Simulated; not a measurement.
# Quasiparticle gap of AlGaP2 (zincblende [001] superlattice), part 2 of 2

How far does one-shot GW move the LDA gap of AlGaP2 (zincblende [001] superlattice)?

LDA, then G0W0 on it, plane waves, PAW. Known limits of the many-body steps: finite bands, screening cutoff and k mesh; no spin-orbit coupling in G0W0; d shells not analysed.

So far. Step 2 (The LDA band structure): Over mesh and path the gap is 1.324 eV, from k = Γ to k = (0.000, 0.000, 0.500). The least direct gap found is 1.341 eV, at k = Γ.

### 3. G0W0 on the 4×4×2 mesh

G0W0 replaces the xc potential by a self-energy built once from the orbitals of the start. Levels are corrected in the window of bands that the input names, at points of the mesh.

This step: G0W0 on LDA, plane waves, PAW.

The input, input.yaml:

```yaml
crystal:
  lattice:
    - [3.8303724008, 0.0, 0.0]
    - [0.0, 3.8303724008, 0.0]
    - [0.0, 0.0, 16.2185947148]
  atoms:
    - { symbol: Ga, position: [0.0, 0.0, 0.042932529] }
    - { symbol: P, position: [0.5, 0.0, 0.1256594997] }
    - { symbol: Ga, position: [0.5, 0.5, 0.2083142228] }
    - { symbol: P, position: [0.0, 0.5, 0.2909689459] }
    - { symbol: Ga, position: [0.0, 0.0, 0.3736959166] }
    - { symbol: P, position: [0.5, 0.0, 0.4567228948] }
    - { symbol: Al, position: [0.5, 0.5, 0.5403833102] }
    - { symbol: P, position: [0.0, 0.5, 0.6243133087] }
    - { symbol: Al, position: [0.0, 0.0, 0.7083142228] }
    - { symbol: P, position: [0.5, 0.0, 0.7923151369] }
    - { symbol: Al, position: [0.5, 0.5, 0.8762451354] }
    - { symbol: P, position: [0.0, 0.5, 0.9599055508] }
kpoints:
  mp_grid: { grid: [4, 4, 2] }
hamiltonian:
  xc: lda
scf:
  occupations: { method: fixed }
gw:
  n_empty_bands: 710
  ecut_chi: 120.0
  qp_bands: [v4, c4]
  qp_kpoints: band_edges
  screening: { model: contour_deformation }
```

Command:

```console
dft run input.yaml --threads 3 --pin off --max-ram 92160MiB --backend cuda --events-out ev --progress --plain --runs-dir out --devices 1 --max-vram 13GiB  # rebuilt from the run's record
```

Numbers of over 12 decimals in the logs are rounded to 6 here.

What it wrote:

```text
GPUs: using 1 of 1 available (devices: 1).
[...]
GPU FFT provider: cuFFT
GPU libraries: cuBLAS 13.8.2, cuFFT 12.4.0, cuSOLVER 12.3.4
Crystal: 12 atoms, lattice volume = 237.955 Å³
Basis set: ecut = 420 eV, 4647 PW (Γ)
Bands: 51, of which v1, the nominal top of the filled ones, is band 39 counted from 1 (38 counted from 0)
Symmetry: 8 space group operations
[...]
k-points: 12 of 32
[...]
GPU buffer pool allocated for 87480 grid points (all kernels)
[...]
SCF iter   1: F=—  HF=-17021.174341 eV  |F-HF|=—  |Δ(HF+E_count)|=         —  Δρ=5.33e-3  dr2=6.49e-2  ethr=1.77e-3  ⟨swp⟩=6.4  Hψ=2353  notcnv=0  defer=111
[...]
SCF iter   8: F=-17021.157969 eV  HF=-17021.157969 eV  |F-HF|=6.98e-9  |Δ(HF+E_count)|=   2.13e-8  Δρ=1.39e-6  dr2=9.85e-9  ethr=1.28e-10  ⟨swp⟩=15.7  Hψ=3118  notcnv=0
SCF 1 converged in 8 iterations: F = -17021.157969 eV  dr2 = 9.85e-9
[...]
NSCF: frozen V_eff on 12 k-points
the band table was solved once the SCF had ended and its energy, with any forces and stress, was formed, with the checks that follow a solve (2589 applications of the Hamiltonian). They found nothing against the state; the energy, forces and stress were not computed again (output.eigenvalues in the input reference)
[...]
G₀W₀ screening: q 1/12
[... further progress lines ...]
SCF converged after 8 iterations
Free energy (F): -17021.157969 eV
[...]
Internal energy: -17021.157969 eV  (E = F + TS)
E sigma→0 (E₀):  -17021.157969 eV
Fermi energy:    6.155881 eV
[...]
--- Band table (eV; the first three rows and the last of 12) ---
  k-point 0: bands = [... 35 lower, 5.2143, 6.1413, 6.1559, 6.1559, 7.4808, 7.8446, 7.9726, 8.1533, ... 8 higher]
  k-point 1: bands = [... 35 lower, 5.6827, 5.6827, 5.9868, 5.9868, 7.4651, 7.7849, 8.1958, 8.2464, ... 8 higher]
  k-point 2: bands = [... 35 lower, 5.3246, 5.4663, 5.4863, 5.9358, 8.2380, 8.6143, 8.7085, 8.8228, ... 8 higher]
  k-point 11: bands = [... 35 lower, 3.3822, 3.4299, 3.4451, 3.4451, 7.8915, 7.8915, 8.2650, 8.2650, ... 8 higher]
--- G₀W₀: contour deformation, 7 samples at zero and on the imaginary axis and 1 off it, 32 q-points, 710 empty bands' worth ---
  eigenvalues of the whole cell's RPA ε∞ on this k-mesh (on a slab, of 1 + 4πα/V) = 9.1383, 11.5622, 11.5622; static W/v taken at q = 0 is 0.081290
  gw.qp_kpoints: band_edges: 7 of 12 stored k-points solved, in 1 pass; an edge of the gap read off the rows below is read off those points alone
    valence top: of the k-points left out ik 4 came nearest to being solved in a further pass, in band 37 (counted from 1, as in the quasiparticle table): it holds the edge there only if its correction is more favourable than any solved in that band by at least 1.025 eV; those differ by 0.155 eV
    conduction bottom: of the k-points left out ik 9 came nearest to being solved in a further pass, in band 40 (counted from 1, as in the quasiparticle table): it holds the edge there only if its correction is more favourable than any solved in that band by at least 0.889 eV; those differ by 0.256 eV
    ik  band        ε_KS         Σx   Σc(E_QP)       V_xc       Z   E_QP_lin       E_QP  E_QP is
     0    36      5.2143   -16.1929     1.6189   -14.1190  0.7576     4.7566     4.7592  root
     0    37      6.1413   -16.4217     1.0721   -14.9577  0.7666     5.7480     5.7494  root
     0    38      6.1559   -16.8057     1.2954   -15.0906  0.7645     5.7344     5.7361  root
     0    39      6.1559   -16.8057     1.2954   -15.0906  0.7645     5.7344     5.7361  root
     0    40      7.4808    -5.8472    -3.8512    -9.9763  0.7886     7.7595     7.7587  root
     0    41      7.8446    -7.2120    -3.9675   -11.5566  0.7862     8.2231     8.2217  root
     0    42      7.9726    -7.1205    -3.9384   -11.4137  0.7877     8.3287     8.3274  root
     0    43      8.1533    -6.8761    -3.9942   -11.2739  0.7844     8.5587     8.5569  root
     1    36      5.6827   -16.0913     1.4508   -14.1808  0.7604     5.2208     5.2231  root
     1    37      5.6827   -16.0913     1.4508   -14.1808  0.7604     5.2208     5.2231  root
     1    38      5.9868   -16.8051     1.3277   -15.0691  0.7642     5.5768     5.5785  root
     1    39      5.9868   -16.8051     1.3277   -15.0691  0.7642     5.5768     5.5785  root
     1    40      7.4651    -5.9797    -3.8638   -10.1498  0.7878     7.7723     7.7714  root
     1    41      7.7849    -6.8111    -3.8815   -10.9959  0.7901     8.0891     8.0881  root
     1    42      8.1958    -7.2389    -4.0734   -11.7020  0.7839     8.5872     8.5855  root
     1    43      8.2464    -6.8158    -4.0711   -11.2840  0.7829     8.6452     8.6435  root
     2    36      5.3246   -16.3693     1.6083   -14.3057  0.7582     4.8668     4.8693  root
     2    37      5.4663   -16.1850     1.3258   -14.4407  0.7623     5.0460     5.0478  root
     2    38      5.4863   -16.2426     1.3086   -14.5232  0.7628     5.0738     5.0755  root
     2    39      5.9358   -16.8027     1.3940   -14.9827  0.7629     5.5080     5.5098  root
     2    40      8.2380    -6.4518    -4.0456   -10.8500  0.7849     8.5919     8.5906  root
     2    41      8.6143    -8.4299    -4.1235   -13.0300  0.7803     9.0934     9.0909  root
     2    42      8.7085    -8.9432    -4.1378   -13.6001  0.7788     9.2305     9.2275  root
     2    43      8.8228    -6.9786    -4.1839   -11.5641  0.7797     9.2263     9.2243  root
     3    36      5.3410   -15.9990     1.3795   -14.1914  0.7610     4.9109     4.9129  root
     3    37      5.4409   -16.1747     1.3107   -14.4577  0.7630     5.0328     5.0345  root
     3    38      5.6322   -16.2459     1.5089   -14.2711  0.7593     5.1639     5.1663  root
     3    39      5.8488   -16.8893     1.4146   -15.0580  0.7630     5.4303     5.4321  root
     3    40      8.3287    -6.3421    -4.0732   -10.7779  0.7834     8.6927     8.6912  root
     3    41      8.4583    -7.0792    -4.0917   -11.5440  0.7844     8.8330     8.8314  root
     3    42      8.7367    -9.0574    -4.1738   -13.7675  0.7778     9.2761     9.2729  root
     3    43      8.9479    -8.5661    -4.1885   -13.2390  0.7762     9.4353     9.4324  root
     5    36      5.1481   -16.1788     1.5065   -14.2221  0.7591     4.6955     4.6979  root
     5    37      5.1507   -16.6107     1.7214   -14.4304  0.7569     4.6892     4.6918  root
     5    38      5.1599   -16.6569     1.6600   -14.5538  0.7587     4.7144     4.7168  root
     5    39      5.1790   -16.2529     1.4602   -14.3514  0.7603     4.7355     4.7377  root
     5    40      8.0660    -8.9530    -3.9725   -13.4394  0.7830     8.5824     8.5798  root
     5    41      8.3807    -8.7537    -4.0493   -13.3071  0.7820     8.8874     8.8847  root
     5    42      9.1872    -8.6933    -4.3709   -13.5810  0.7730     9.7076     9.7040  root
     5    43      9.3994    -7.5436    -4.3879   -12.4064  0.7727     9.8774     9.8744  root
[...]
10    40      7.5046    -6.1108    -3.7184   -10.0873  0.7919     7.7634     7.7627  root
    10    41      7.5046    -6.1108    -3.7184   -10.0873  0.7919     7.7634     7.7627  root
    10    42      7.9487    -7.2481    -3.8329   -11.4745  0.7875     8.3437     8.3422  root
    10    43      8.2636    -7.1104    -3.8850   -11.3795  0.7874     8.6491     8.6476  root
    11    36      3.3822   -15.5315     2.1194   -12.9439  0.7399     2.9097     2.9141  root
    11    37      3.4299   -15.6309     2.2628   -12.8215  0.7358     2.8772     2.8832  root
    11    38      3.4451   -15.3745     2.1481   -12.7037  0.7386     2.9171     2.9224  root
    11    39      3.4451   -15.3745     2.1481   -12.7037  0.7386     2.9171     2.9224  root
    11    40      7.8915    -6.0017    -3.8127   -10.0822  0.7865     8.1600     8.1592  root
    11    41      7.8915    -6.0017    -3.8127   -10.0822  0.7865     8.1600     8.1592  root
    11    42      8.2650    -6.9745    -3.8450   -11.0848  0.7890     8.5310     8.5303  root
    11    43      8.2650    -6.9745    -3.8450   -11.0848  0.7890     8.5310     8.5303  root
```

The job ended after 56 s (1 × NVIDIA H100 80GB HBM3 (shared by 6 runs) with 3 threads of AMD EPYC 7R13 (Zen 3), shared host; peak memory 2.9 GiB).

This step gave:

```yaml
bands_summed: 749
rpa_eps_infinity_on_this_mesh_eigenvalues: 9.138, 11.56, 11.56
plane_waves_in_the_screening_matrix: 713
q_points_in_the_mesh: 32
g0w0_gap_over_the_corrected_points: 2.009 eV
k_of_the_valence_top: 0, 0, 0
k_of_the_conduction_bottom: 0, 0, 0
starting_gap_on_the_mesh: 1.309 eV
z_at_the_valence_top: 0.7666
z_at_the_conduction_bottom: 0.7886
least_direct_g0w0_gap_over_the_corrected_points: 2.009 eV
```

Over 7 of 12 irreducible mesh points the G0W0 gap is 2.009 eV, direct, at k = Γ. The LDA gap of this run on the mesh is 1.309 eV. Other states bound it: the two that bound the G0W0 gap lie 1.340 eV apart in LDA, so state for state the correction is 2.009 − 1.340 = +0.669 eV, while gap against gap it is 2.009 − 1.309 = +0.700 eV. The start of this run differs from the step before in mesh (6×6×2 and 4×4×2).

Labels follow the order of the start: v1 is the top filled band, c1 the lowest empty one; levels that stay degenerate share a row, the window can cut a multiplet, doubted levels are not marked in this list, bands outside the window were not corrected, and the list may be a part of the corrected levels. Levels before and after the correction, in eV, zero at the valence-band top of each column:

```csv
,conduction bottom,valence top
Kohn-Sham,1.31,0.00
G0W0,2.01,0.00
```

```csv
,level,occupation,energy (eV)
Kohn-Sham,Γ v4,2,-0.942
Kohn-Sham,Γ v3,2,-0.015
Kohn-Sham,Γ v2-v1,2,0.000
Kohn-Sham,Γ c1,0,1.325
Kohn-Sham,Γ c2,0,1.689
Kohn-Sham,Γ c3,0,1.817
Kohn-Sham,Γ c4,0,1.997
G0W0,Γ v4,2,-0.990
G0W0,Γ v3,2,0.000
G0W0,Γ v2-v1,2,-0.013
G0W0,Γ c1,0,2.009
G0W0,Γ c2,0,2.472
G0W0,Γ c3,0,2.578
G0W0,Γ c4,0,2.808
```

The parts of the quasiparticle energy for the two states that bound the G0W0 gap, in eV on the run's own scale (QP = start + Σx + Σc − Vxc, with Σc at the quasiparticle energy):

```csv
edge,k,band,start,Σx,Σc,Vxc,Z,QP
valence top,Γ,37,6.141,−16.422,1.072,−14.958,0.767,5.749
conduction bottom,Γ,40,7.481,−5.847,−3.851,−9.976,0.789,7.759
```

### 4. Spin-orbit coupling in LDA

This run has two-component orbitals with spin-orbit coupling.

This step: DFT, LDA with spin-orbit coupling, plane waves, PAW.

input.yaml, the sections that differ from step 3:

```yaml
kpoints:
  mp_grid: { grid: [6, 6, 2] }
  band_path:
    path:
      - [0.0, 0.0, 0.0]
      - [0.0, 0.5, 0.0]
      - [0.5, 0.5, 0.0]
      - [0.0, 0.0, 0.5]
      - [0.0, 0.5, 0.5]
      - [0.5, 0.5, 0.5]
    npoints: 1
scf:
  occupations: { method: fixed }
  n_extra_bands: 16
magnetization:
  noncollinear: true
  spin_orbit: true
output:
  eigenvalues: true
# crystal, hamiltonian: as in step 3
# gw: removed
```

What it wrote:

```text
[...]
GPUs: using 1 of 1 available (devices: 1).
[...]
non-collinear run that drives no moment, with spin-orbit: no starting moment large enough to seed its density (crystal.atoms[].spin), no starting occupations that ask for one, no magnetisation constraint and no magnetic field, so the semilocal B_xc is pinned to zero
[...]
GPU FFT provider: cuFFT
GPU libraries: cuBLAS 13.8.2, cuFFT 12.4.0, cuSOLVER 12.3.4
Crystal: 12 atoms, lattice volume = 237.955 Å³
Basis set: ecut = 420 eV, 4647 PW (Γ)
Bands: 94, of which v1, the nominal top of the filled ones, is band 78 counted from 1 (77 counted from 0)
Symmetry: 8 space group operations + 8 with time reversal
[...]
k-points: 20 of 72
Projection manifold: j_resolved (fully-relativistic pseudo-atomic orbitals)
[...]
GPU buffer pool allocated for 87480 grid points (all kernels)
[...]
SCF iter   1: F=—  HF=-17023.423596 eV  |F-HF|=—  |Δ(HF+E_count)|=         —  Δρ=4.42e-2  dr2=5.12e0  dr2_m=0.00e0 (ungated)  ethr=3.10e-3  |M|=0.00e0 ∫|m|=0.00e0 μB  |m|>n=0.0e0 m-floor=0.0e0 τ_xc=0.0e0  β_m=0.30  ⟨swp⟩=5.8  Hψ=8665  notcnv=0  defer=212
[...]
spin=Noncollinear: Resta preconditioning applied to the charge; magnetization (m_x, m_y, m_z) channels mix plain (no charge-response kernel on spin).
SCF iter   2: F=—  HF=-17022.462165 eV  |F-HF|=—  |Δ(HF+E_count)|=   9.61e-1  Δρ=3.17e-2  dr2=2.51e0  dr2_m=0.00e0 (ungated)  ethr=3.10e-3  |M|=0.00e0 ∫|m|=0.00e0 μB  |m|>n=0.0e0 m-floor=0.0e0 τ_xc=0.0e0  β_m=0.64  ⟨swp⟩=1.6  Hψ=2416  notcnv=0  defer=215
[...]
SCF iter   9: F=-17021.628059 eV  HF=-17021.628059 eV  |F-HF|=4.80e-8  |Δ(HF+E_count)|=   5.29e-8  Δρ=2.80e-6  dr2=6.67e-8  dr2_m=0.00e0 (ungated)  ethr=1.28e-10  |M|=0.00e0 ∫|m|=0.00e0 μB  |m|>n=0.0e0 m-floor=0.0e0 τ_xc=0.0e0  ⟨swp⟩=16.1  Hψ=8818  notcnv=0
SCF 1 converged in 9 iterations: F = -17021.628059 eV  dr2 = 6.67e-8
[...]
SCF converged after 9 iterations
Magnetization: |M| = 0.0000 μB,  M = (+0.0000, +0.0000, +0.0000) μB
Absolute magnetization: 0.0000 μB (∫|m|)
  site 0: m = (+0.0000, +0.0000, +0.0000) μB, |m| = 0.0000 μB  (R = 0.96 Å)
  site 1: m = (+0.0000, +0.0000, +0.0000) μB, |m| = 0.0000 μB  (R = 0.96 Å)
  site 2: m = (+0.0000, +0.0000, +0.0000) μB, |m| = 0.0000 μB  (R = 0.96 Å)
  site 3: m = (+0.0000, +0.0000, +0.0000) μB, |m| = 0.0000 μB  (R = 0.96 Å)
  site 4: m = (+0.0000, +0.0000, +0.0000) μB, |m| = 0.0000 μB  (R = 0.96 Å)
  site 5: m = (+0.0000, +0.0000, +0.0000) μB, |m| = 0.0000 μB  (R = 0.97 Å)
  site 6: m = (+0.0000, +0.0000, +0.0000) μB, |m| = 0.0000 μB  (R = 0.97 Å)
  site 7: m = (+0.0000, +0.0000, +0.0000) μB, |m| = 0.0000 μB  (R = 0.97 Å)
  site 8: m = (+0.0000, +0.0000, +0.0000) μB, |m| = 0.0000 μB  (R = 0.97 Å)
  site 9: m = (+0.0000, +0.0000, +0.0000) μB, |m| = 0.0000 μB  (R = 0.97 Å)
  site 10: m = (+0.0000, +0.0000, +0.0000) μB, |m| = 0.0000 μB  (R = 0.97 Å)
  site 11: m = (+0.0000, +0.0000, +0.0000) μB, |m| = 0.0000 μB  (R = 0.97 Å)
Free energy (F): -17021.628059 eV
[...]
Internal energy: -17021.628059 eV  (E = F + TS)
E sigma→0 (E₀):  -17021.628059 eV
Fermi energy:    6.166261 eV
[...]
--- Band table (eV; the first three rows and the last of 20) ---
  k-point 0: bands = [... 74 lower, 6.1606, 6.1606, 6.1663, 6.1663, 7.4814, 7.4814, 7.8404, 7.8404, ... 12 higher]
  k-point 1: bands = [... 74 lower, 5.9509, 5.9509, 5.9938, 5.9938, 7.4651, 7.4651, 7.7825, 7.7825, ... 12 higher]
  k-point 2: bands = [... 74 lower, 5.6101, 5.6193, 6.0540, 6.0563, 7.9388, 7.9392, 8.5167, 8.5213, ... 12 higher]
  k-point 19: bands = [... 74 lower, 3.4394, 3.4394, 3.4468, 3.4468, 7.8896, 7.8896, 7.8907, 7.8907, ... 12 higher]
```

Wall time 12 s (1 × NVIDIA H100 80GB HBM3 (shared by 6 runs) with 3 threads); peak memory 1.1 GiB; 17 s of CPU time.

Numbers from this step:

* gap: 1.299 eV
* valence top at: Γ
* conduction bottom at: Z
* least direct gap: 1.315 eV

Over mesh and listed points the gap is 1.299 eV, from k = Γ to k = (0.000, 0.000, 0.500). The least direct gap found is 1.315 eV, at k = Γ. LDA+SOC against LDA: 1.299 − 1.324 = −0.025 eV, with the same mesh, set of files (read in its fully relativistic form for the spin-orbit run) and cutoff, and both edges at the same k points. The spin-orbit run sees mesh and listed points alone, so its gap is an upper bound: the coupling can move an edge off these points, the more so as this crystal has no centre of inversion, and the change over the zone, its sign included where it is small, is not known.

### 5. The runs together

Each gap is the least one over the points named; times are wall times on shared hosts, not benchmarks. A G0W0 time includes the run's own self-consistent start. Runs with listed points see these and the mesh alone, so an edge that moves elsewhere is missed. Rows marked * are further runs, not shown as steps, whose inputs differ from the G0W0 step on the same start in the columns given; solver thresholds can differ too.

```csv
level,mesh,"files, cutoff","bands summed, screening",points,gap (eV),valence top,conduction bottom,least direct gap (eV),time
LDA,6×6×2,"soft_2 PAW, 420 eV",-,mesh and path,1.324,Γ,"(0.000, 0.000, 0.500)",1.341,8.3 s
LDA+SOC,6×6×2,"soft_2 PAW, 420 eV",-,mesh and listed points,1.299,Γ,"(0.000, 0.000, 0.500)",1.315,12 s
G0W0@LDA*,4×4×2,"soft_2 PAW, 420 eV","218, 48 eV",7 of 12 irreducible mesh points,1.758,Γ,Γ,1.758,30 s
G0W0@LDA,4×4×2,"soft_2 PAW, 420 eV","749, 120 eV",7 of 12 irreducible mesh points,2.009,Γ,Γ,2.009,56 s
```

### 6. Outcome

| Item | Value |
| --- | --- |
| LDA gap over mesh and path | 1.324 eV, from k = Γ to k = (0.000, 0.000, 0.500) |
| G0W0@LDA gap over 7 of 12 irreducible mesh points | 2.009 eV, direct, at k = Γ |
| LDA+SOC gap over mesh and listed points | 1.299 eV |
| GW settings | 4×4×2 mesh, 710 empty bands, screening to 120 eV |
| known limits | finite bands, screening cutoff and k mesh; no spin-orbit coupling in G0W0; d shells not analysed |

**Reading.** Over 7 of 12 irreducible mesh points the G0W0 gap is 2.009 eV, direct, at k = Γ. The LDA gap of this run on the mesh is 1.309 eV. Other states bound it: the two that bound the G0W0 gap lie 1.340 eV apart in LDA, so state for state the correction is 2.009 − 1.340 = +0.669 eV, while gap against gap it is 2.009 − 1.309 = +0.700 eV. The valence state moves by 5.749 − 6.141 = −0.392 eV and the conduction state by 7.759 − 7.481 = +0.278 eV, on the run's own scale; with 218 bands the edge states move by +0.099 and +0.518 eV, so the split between the edges depends on the bands and cutoff. Both edges that LDA shows over mesh and path lie at k points where levels were corrected. G0W0 has the conduction bottom at another k point than that. Levels at other points were not corrected, so a lower G0W0 gap elsewhere in the zone is not ruled out. From 218 bands and 48 eV to 749 bands and 120 eV the gap moves by 2.009 − 1.758 = +0.251 eV; bands and screening cutoff rise together, so their parts are not told apart. Two runs can't test a law of convergence, so the limit is not known. LDA+SOC against LDA: 1.299 − 1.324 = −0.025 eV, with the same mesh, set of files (read in its fully relativistic form for the spin-orbit run) and cutoff, and both edges at the same k points. The spin-orbit run sees mesh and listed points alone, so its gap is an upper bound: the coupling can move an edge off these points, the more so as this crystal has no centre of inversion, and the change over the zone, its sign included where it is small, is not known. What spin-orbit coupling does to the G0W0 levels was not computed, so no sum with the G0W0 gap is formed. The G0W0 runs are scalar-relativistic. One-shot GW is known to converge slowly in bands for compounds with shallow d shells. The cell holds Ga; the filling of the d shell and its place against the gap were not analysed here. No pair of G0W0 runs that differ in the mesh alone is shown (4×4×2 is a supercell whose nearest images lie 15 Å apart), so the error from the mesh is not known here. G0W0 is shown with one set of atomic data (soft_2 PAW), so the error from the files is not known here.

[Paths, hosts, dates, memory and timing lines, banners, echoed tables and standing remarks are left out of the program output.]

[Logs are printed without paths, hosts, clocks, repeated set-up lines and the standing remarks that a program may print on its own settings, such as how far it seeks lower states.]

[Runs of the session that timed out or met a known fault of the program may be left out.]

[Cells called generated may have been cut or substituted from an entry of the Crystallography Open Database or the Materials Project.]

[Hosts, paths, dates, database ids (printed as entryN), source tags and the programs' standing remarks are cut or masked in the printed files.]

[Where an RPA ε∞ is given, it is that of the G0W0 mesh and is not shown converged in it. Names of k-points follow the symmetry that the program found, which can be lower than the space group named. Band edges on a path are those of the sampled points; other points can move an edge, and change direct to indirect where valleys lie close.]

[Hybrid gaps are those of their k-mesh and are not shown converged in it.]
